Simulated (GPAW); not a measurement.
Entries from a set of simulations; values are calculated unless marked as measured.

**Se K ELNES/XANES of zinc-blende (ZnSe)₁₋ₓ(BeSe)ₓ at x = 0.125 from DFT**

The cell holds 16 atoms: 7 Zn, 8 Se and 1 Be. Its edges and angles: a = 7.922 Å, b = 7.922 Å, c = 7.922 Å, α = 60.0°, β = 60.0°, γ = 60.0°. 16-atom zinc-blende cell, 1 of 8 Zn sites taken by Be at random, lattice constants typed for the ends and interpolated (Vegard), atoms relaxed.

```
method                        : X-ray absorption from dipole matrix elements to empty bands, plane-wave PAW PBE (and 2 further levels or steps)
program                       : GPAW 26.7.0
settings of one run           : absorber element Se, edge K, core hole XCH, cutoff 400 eV, 3×3×3 k-mesh, smearing width 0.04 eV, charge keyword -1 e, hole distance 7.922 Å, k mesh spectrum 4×4×4, empty bands 180, core width tabulated 2.33 eV
cost                          : 6 runs, 12 min in all on 4 MPI ranks of INTEL XEON PLATINUM 8581C at 2.30GHz (Emerald Rapids), shared host (the runs of this entry)
absorber and edge             : Se K, atom 2 of the ground-state input (counted from 1)
surroundings                  : 1 Be at 2.29 Å and 3 Zn at 2.47 Å (distorted tetrahedral)
highest intensity below 24 eV : 6.6 eV above the zero, height 1.46
```

The Se K edge of atom 2, with 1 Be at 2.29 Å and 3 Zn at 2.47 Å (distorted tetrahedral), has its highest intensity of the first 24 eV at 6.6 eV above the zero, 1.5 times the mean level of the first 20 eV (Gaussian full width 2.33 eV up to 4 eV, rising linearly to 3.5 eV at 25 eV). The script folds with a Gaussian, whereas the core hole's own line is a Lorentzian, so the onset is too steep and the first peak too high.

[Logs are printed without paths, hosts, clocks, repeated set-up lines and the standing remarks that a program may print on its own settings, such as how far it seeks lower states.]

[Hosts, paths, dates, database ids (printed as entryN), source tags and the programs' standing remarks are cut or masked in the printed files.]

[Lists of maxima count a maximum above −3 eV only where it reaches 4 % of the highest in the window and stands out from its surroundings by 2 % of it (1.5 % where it reaches 55 %); shoulders and weaker maxima are passed over, and of the rest the first, up to two pre-edge ones and the few strongest are named.]
